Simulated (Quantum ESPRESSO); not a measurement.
# Simulated XPS, UPS and emission spectra of MnO2, part 26 of 28

What would valence photoemission of MnO2 look like, and what sets its shape?

Quantum ESPRESSO 7.5; DFT, PBE, plane waves, ultrasoft GBRV pseudopotentials, scalar-relativistic (the session's first sound run).

So far, absolute magnetization (μB): step 2 (the base run: self-consistent run) 6.19; step 10 (PBE+U ultrasoft GBRV, other starting moments) 6.43; step 12 (PBEsol ultrasoft GBRV, potentials gbrv-PBEsol-1.5) 6.19; step 20 (PBE+U ultrasoft GBRV) 8.26; step 24 (other settings: self-consistent run: diagonalization = "cg") 6.19.

## 27. Other settings: self-consistent run

The geometry of step 2 again, with the cutoff, the density grid and the solver changed.

This step: DFT, PBE, plane waves, ultrasoft GBRV pseudopotentials, scalar-relativistic; changed: diagonalization = "paro", ecutwfc = 30 (Quantum ESPRESSO 7.5).

Other settings are tried.

scf.in

```
&control
  calculation = 'scf'
  prefix = 'pes'
  outdir = './tmp'
  pseudo_dir = './pp'
  tprnfor = .true.
  tstress = .true.
/
&system
  ibrav = 0
  nat = 6
  ntyp = 2
  ecutwfc = 30.0
  ecutrho = 150.0
  occupations = 'smearing'
  nbnd = 45
  smearing = 'fd'
  degauss = 0.00147
  nspin = 2
  starting_magnetization(1) = 0.267
/
&electrons
  conv_thr = 3.6e-08
  mixing_beta = 0.3
  electron_maxstep = 120
  diagonalization = 'paro'
/
ATOMIC_SPECIES
Mn 54.9380 mn_pbe_v1.5.uspp.F.UPF
O 15.9990 o_pbe_v1.2.uspp.F.UPF
CELL_PARAMETERS angstrom
 4.398300000 0.000000000 0.000000000
 0.000000000 4.398300000 0.000000000
 0.000000000 0.000000000 2.873000000
ATOMIC_POSITIONS crystal
Mn 0.500000000 0.500000000 0.500000000
Mn 0.000000000 0.000000000 0.000000000
O 0.805150000 0.194850000 0.500000000
O 0.694850000 0.694850000 0.000000000
O 0.194850000 0.805150000 0.500000000
O 0.305150000 0.305150000 0.000000000
K_POINTS automatic
6 6 8 0 0 0
```

Command:

```sh
$ OMP_NUM_THREADS=1 mpirun -n 4 pw.x -nk 4 -in scf.in > scf.out
```

The program printed:

```text
[banner, memory and clock lines left out]
Program PWSCF v.7.5 starts

          URL

     Message from routine setup:
     using ibrav=0 with symmetry is DISCOURAGED, use correct ibrav instead

     G-vector sticks info

     bravais-lattice index     =            0
     lattice parameter (alat)  =       8.3116  a.u.
     unit-cell volume          =     375.0610 (a.u.)^3
     number of atoms/cell      =            6
     number of atomic types    =            2
     number of electrons       =        54.00
     number of Kohn-Sham states=           45
     kinetic-energy cutoff     =      30.0000  Ry
     charge density cutoff     =     150.0000  Ry
     scf convergence threshold =      3.6E-08
     mixing beta               =       0.3000
     number of iterations used =            8  plain     mixing
     Exchange-correlation= SLA  PW   PBE  PBE
                           (   1   4   3   4   0   0   0)

     celldm(1)=   8.311582  celldm(2)=   0.000000  celldm(3)=   0.000000
     celldm(4)=   0.000000  celldm(5)=   0.000000  celldm(6)=   0.000000

     crystal axes: (cart. coord. in units of alat)
               a(1) = (   1.000000   0.000000   0.000000 )
               a(2) = (   0.000000   1.000000   0.000000 )
               a(3) = (   0.000000   0.000000   0.653207 )

     reciprocal axes: (cart. coord. in units 2 pi/alat)
               b(1) = (  1.000000  0.000000  0.000000 )
               b(2) = (  0.000000  1.000000  0.000000 )
               b(3) = (  0.000000  0.000000  1.530908 )

     PseudoPot. # 1 for Mn read from file:
     ./pp/mn_pbe_v1.5.uspp.F.UPF
     Pseudo is Ultrasoft + core correction, Zval = 15.0
     Generated by new atomic code, or converted to UPF format
     Using radial grid of  859 points,  6 beta functions with:
                l(1) =   0
                l(2) =   0
                l(3) =   1
                l(4) =   1
                l(5) =   2
                l(6) =   2
     Q(r) pseudized with  8 coefficients,  rinner =    0.950   0.950   0.950
                                                       0.950   0.950

     PseudoPot. # 2 for O  read from file:
     ./pp/o_pbe_v1.2.uspp.F.UPF
     Pseudo is Ultrasoft + core correction, Zval =  6.0
     Generated by new atomic code, or converted to UPF format
     Using radial grid of  737 points,  5 beta functions with:
                l(1) =   0
                l(2) =   0
                l(3) =   1
                l(4) =   1
                l(5) =   2
     Q(r) pseudized with  8 coefficients,  rinner =    0.900   0.900   0.900
                                                       0.900   0.900

     atomic species   valence    mass     pseudopotential
     Mn               15.00    54.93800     Mn( 1.00)
     O                 6.00    15.99900     O ( 1.00)

     Starting magnetic structure
     atomic species   magnetization
     Mn              0.267
     O               0.000

     16 Sym. Ops., with inversion, found ( 8 have fractional translation)

   Cartesian axes

     site n.     atom                  positions (alat units)
         1        Mn     tau(   1) = (   0.5000000   0.5000000   0.3266035  )
         2        Mn     tau(   2) = (   0.0000000   0.0000000   0.0000000  )
         3        O      tau(   3) = (   0.8051500   0.1948500   0.3266035  )
         4        O      tau(   4) = (   0.6948500   0.6948500   0.0000000  )
         5        O      tau(   5) = (   0.1948500   0.8051500   0.3266035  )
         6        O      tau(   6) = (   0.3051500   0.3051500   0.0000000  )

     number of k points=    50  Fermi-Dirac smearing, width (Ry)=  0.0015
                       cart. coord. in units 2pi/alat
        k(    1) = (   0.0000000   0.0000000   0.0000000), wk =   0.0034722
        k(    2) = (   0.0000000   0.0000000   0.1913636), wk =   0.0069444
        k(    3) = (   0.0000000   0.0000000   0.3827271), wk =   0.0069444
        k(    4) = (   0.0000000   0.0000000   0.5740907), wk =   0.0069444
        k(    5) = (   0.0000000   0.0000000  -0.7654542), wk =   0.0034722
        k(    6) = (   0.0000000   0.1666667   0.0000000), wk =   0.0138889
        k(    7) = (   0.0000000   0.1666667   0.1913636), wk =   0.0277778
        k(    8) = (   0.0000000   0.1666667   0.3827271), wk =   0.0277778
        k(    9) = (   0.0000000   0.1666667   0.5740907), wk =   0.0277778
        k(   10) = (   0.0000000   0.1666667  -0.7654542), wk =   0.0138889
        k(   11) = (   0.0000000   0.3333333   0.0000000), wk =   0.0138889
        k(   12) = (   0.0000000   0.3333333   0.1913636), wk =   0.0277778
        k(   13) = (   0.0000000   0.3333333   0.3827271), wk =   0.0277778
        k(   14) = (   0.0000000   0.3333333   0.5740907), wk =   0.0277778
        k(   15) = (   0.0000000   0.3333333  -0.7654542), wk =   0.0138889
        k(   16) = (   0.0000000  -0.5000000   0.0000000), wk =   0.0069444
[...]
k(   43) = (   0.3333333  -0.5000000   0.3827271), wk =   0.0277778
        k(   44) = (   0.3333333  -0.5000000   0.5740907), wk =   0.0277778
        k(   45) = (   0.3333333  -0.5000000  -0.7654542), wk =   0.0138889
        k(   46) = (  -0.5000000  -0.5000000   0.0000000), wk =   0.0034722
        k(   47) = (  -0.5000000  -0.5000000   0.1913636), wk =   0.0069444
        k(   48) = (  -0.5000000  -0.5000000   0.3827271), wk =   0.0069444
        k(   49) = (  -0.5000000  -0.5000000   0.5740907), wk =   0.0069444
        k(   50) = (  -0.5000000  -0.5000000  -0.7654542), wk =   0.0034722

     Dense  grid:    11625 G-vectors     FFT dimensions: (  36,  36,  24)

     Smooth grid:     8379 G-vectors     FFT dimensions: (  30,  30,  20)

     Check: negative core charge=   -0.000086
     Generating pointlists ...
     new r_m :   0.1763 (alat units)  1.4651 (a.u.) for type    1
     new r_m :   0.1763 (alat units)  1.4651 (a.u.) for type    2

     Initial potential from superposition of free atoms

     starting charge      52.9998, renormalised to      54.0000
     Starting wfcs are   42 randomized atomic wfcs +    3 random wfcs

     per-process dynamical memory:    37.7 Mb

     Self-consistent Calculation

     iteration #  1     ecut=    30.00 Ry     beta= 0.30
     ParO style diagonalization
     ethr =  1.00E-02,  avg # of iterations =  5.3

     total energy              =    -550.48369979 Ry
     estimated scf accuracy    <       4.77279414 Ry

     total magnetization       =     6.00 Bohr mag/cell
     absolute magnetization    =     6.16 Bohr mag/cell

     iteration #  2     ecut=    30.00 Ry     beta= 0.30
     ParO style diagonalization
     ethr =  8.84E-03,  avg # of iterations =  3.5

     total energy              =    -550.86215381 Ry
     estimated scf accuracy    <       4.09605695 Ry

     total magnetization       =     4.72 Bohr mag/cell
     absolute magnetization    =     5.03 Bohr mag/cell

     iteration #  3     ecut=    30.00 Ry     beta= 0.30
     ParO style diagonalization
     ethr =  7.59E-03,  avg # of iterations =  2.4

     total energy              =    -551.55376335 Ry
     estimated scf accuracy    <       0.67916702 Ry

     total magnetization       =     6.00 Bohr mag/cell
     absolute magnetization    =     6.32 Bohr mag/cell

     iteration #  4     ecut=    30.00 Ry     beta= 0.30
     ParO style diagonalization
     ethr =  1.26E-03,  avg # of iterations =  2.7

     total energy              =    -551.66008503 Ry
     estimated scf accuracy    <       0.05563129 Ry

     total magnetization       =     6.00 Bohr mag/cell
     absolute magnetization    =     6.31 Bohr mag/cell

     iteration #  5     ecut=    30.00 Ry     beta= 0.30
     ParO style diagonalization
     ethr =  1.03E-04,  avg # of iterations =  2.9

     negative rho (up, down):  0.000E+00 4.931E-04

     total energy              =    -551.66810178 Ry
     estimated scf accuracy    <       0.01222023 Ry

     total magnetization       =     6.00 Bohr mag/cell
     absolute magnetization    =     6.28 Bohr mag/cell

     iteration #  6     ecut=    30.00 Ry     beta= 0.30
     ParO style diagonalization
     ethr =  2.26E-05,  avg # of iterations =  4.0

     negative rho (up, down):  0.000E+00 3.968E-04

     total energy              =    -551.67250707 Ry
     estimated scf accuracy    <       0.02483120 Ry

     total magnetization       =     6.00 Bohr mag/cell
     absolute magnetization    =     6.24 Bohr mag/cell

     iteration #  7     ecut=    30.00 Ry     beta= 0.30
     ParO style diagonalization
     ethr =  2.26E-05,  avg # of iterations =  2.1

     negative rho (up, down):  0.000E+00 2.172E-04

     total energy              =    -551.67280960 Ry
     estimated scf accuracy    <       0.00456282 Ry

     total magnetization       =     6.00 Bohr mag/cell
     absolute magnetization    =     6.23 Bohr mag/cell

     iteration #  8     ecut=    30.00 Ry     beta= 0.30
     ParO style diagonalization
     ethr =  8.45E-06,  avg # of iterations =  2.4

     negative rho (up, down):  0.000E+00 1.301E-04

     total energy              =    -551.67348820 Ry
     estimated scf accuracy    <       0.00005602 Ry

     total magnetization       =     6.00 Bohr mag/cell
     absolute magnetization    =     6.21 Bohr mag/cell

     iteration #  9     ecut=    30.00 Ry     beta= 0.30
     ParO style diagonalization
     ethr =  1.04E-07,  avg # of iterations =  3.7

     negative rho (up, down):  0.000E+00 1.037E-04

     total energy              =    -551.67358151 Ry
     estimated scf accuracy    <       0.00003592 Ry

     total magnetization       =     6.00 Bohr mag/cell
     absolute magnetization    =     6.20 Bohr mag/cell

     iteration # 10     ecut=    30.00 Ry     beta= 0.30
     ParO style diagonalization
     ethr =  6.65E-08,  avg # of iterations =  2.9

     negative rho (up, down):  0.000E+00 1.008E-04

     total energy              =    -551.67365179 Ry
     estimated scf accuracy    <       0.00000713 Ry

     total magnetization       =     6.00 Bohr mag/cell
     absolute magnetization    =     6.20 Bohr mag/cell

     iteration # 11     ecut=    30.00 Ry     beta= 0.30
     ParO style diagonalization
     ethr =  1.32E-08,  avg # of iterations =  2.6

     negative rho (up, down):  0.000E+00 9.945E-05

     total energy              =    -551.67367750 Ry
     estimated scf accuracy    <       0.00000182 Ry

     total magnetization       =     6.00 Bohr mag/cell
     absolute magnetization    =     6.20 Bohr mag/cell

     iteration # 12     ecut=    30.00 Ry     beta= 0.30
     ParO style diagonalization
     ethr =  3.37E-09,  avg # of iterations =  3.6

     negative rho (up, down):  0.000E+00 1.013E-04

     total energy              =    -551.67369169 Ry
     estimated scf accuracy    <       0.00000005 Ry

     total magnetization       =     6.00 Bohr mag/cell
     absolute magnetization    =     6.19 Bohr mag/cell

     iteration # 13     ecut=    30.00 Ry     beta= 0.30
     ParO style diagonalization
     ethr =  8.41E-11,  avg # of iterations =  4.4

     negative rho (up, down):  0.000E+00 1.021E-04

     Magnetic moment per site  (integrated on atomic sphere of radius R)
     atom   1 (R=0.176)  charge= 11.6673  magn=  2.4065
     atom   2 (R=0.176)  charge= 11.6673  magn=  2.4065
     atom   3 (R=0.176)  charge=  5.2278  magn=  0.0948
     atom   4 (R=0.176)  charge=  5.2278  magn=  0.0948
     atom   5 (R=0.176)  charge=  5.2278  magn=  0.0948
     atom   6 (R=0.176)  charge=  5.2278  magn=  0.0948

     End of self-consistent calculation

     Number of k-points >= 100: set verbosity='high' to print the bands.

     the Fermi energy is    10.8652 ev

!    total energy              =    -551.67370416 Ry
     estimated scf accuracy    <          6.6E-09 Ry
     smearing contrib. (-TS)   =      -0.00002294 Ry
     internal energy E=F+TS    =    -551.67368122 Ry

     The total energy is F=E-TS. E is the sum of the following terms:
     one-electron contribution =    -262.49734278 Ry
     hartree contribution      =     158.87830580 Ry
     xc contribution           =     -82.18161163 Ry
     ewald contribution        =    -365.87303262 Ry

     total magnetization       =     6.00 Bohr mag/cell
     absolute magnetization    =     6.19 Bohr mag/cell

     convergence has been achieved in  13 iterations

     negative rho (up, down):  0.000E+00 1.021E-04

     Forces acting on atoms (cartesian axes, Ry/au):

     atom    1 type  1   force =     0.00000000    0.00000000   -0.00000000
     atom    2 type  1   force =     0.00000000    0.00000000    0.00000000
     atom    3 type  2   force =    -0.00175994    0.00175994    0.00000000
     atom    4 type  2   force =     0.00175994    0.00175994    0.00000000
     atom    5 type  2   force =     0.00175994   -0.00175994    0.00000000
     atom    6 type  2   force =    -0.00175994   -0.00175994    0.00000000

     Total force =     0.004978     Total SCF correction =     0.000004

     Computing stress (Cartesian axis) and pressure

     negative rho (up, down):  0.000E+00 1.021E-04
          total   stress  (Ry/bohr**3)                   (kbar)     P=     -207.42
  -0.00138970   0.00000000   0.00000000         -204.43        0.00        0.00
   0.00000000  -0.00138970   0.00000000            0.00     -204.43        0.00
   0.00000000   0.00000000  -0.00145059            0.00        0.00     -213.39

     XML data file, charge density, pseudopotentials, collected wavefunctions

                                        0.00s GPU  (    3132 calls)

Note: The following floating-point exceptions are signalling: IEEE_UNDERFLOW_FLAG
```

Run time: 36 s. Hardware: 4 MPI ranks of Arm Neoverse V2, shared host.

Residual by cycle:

cycle, log10 residual and a bar from the least value:
```
        1        1.8 ##############################
        2        1.7 ##############################
        3        1.0 ###########################
        4       -0.1 #######################
        5       -0.8 #####################
        6       -0.5 ######################
        8       -3.1 #############
        9       -3.3 #############
       10       -4.0 ##########
       11       -4.6 ########
       12       -6.2 ###
       13       -7.0
```

The run finished with changed settings (diagonalization = "paro" and ecutwfc = 30); it serves as a test.

(Part 26 of 28 ends here.)

[Logs are printed without paths, hosts, clocks, repeated set-up lines and the standing remarks that a program may print on its own settings, such as how far it seeks lower states.]

[Hosts, paths, dates, database ids (printed as entryN), source tags and the programs' standing remarks are cut or masked in the printed files.]

[Maps of the electrostatic potential energy from the unnamed code leave out the sawtooth potential of an applied field or a dipole correction, so their vacuum need not be flat; work functions include it.]

[Peak lists hold at most the 14 tallest peaks of each spectrum; further lines can be left out.]
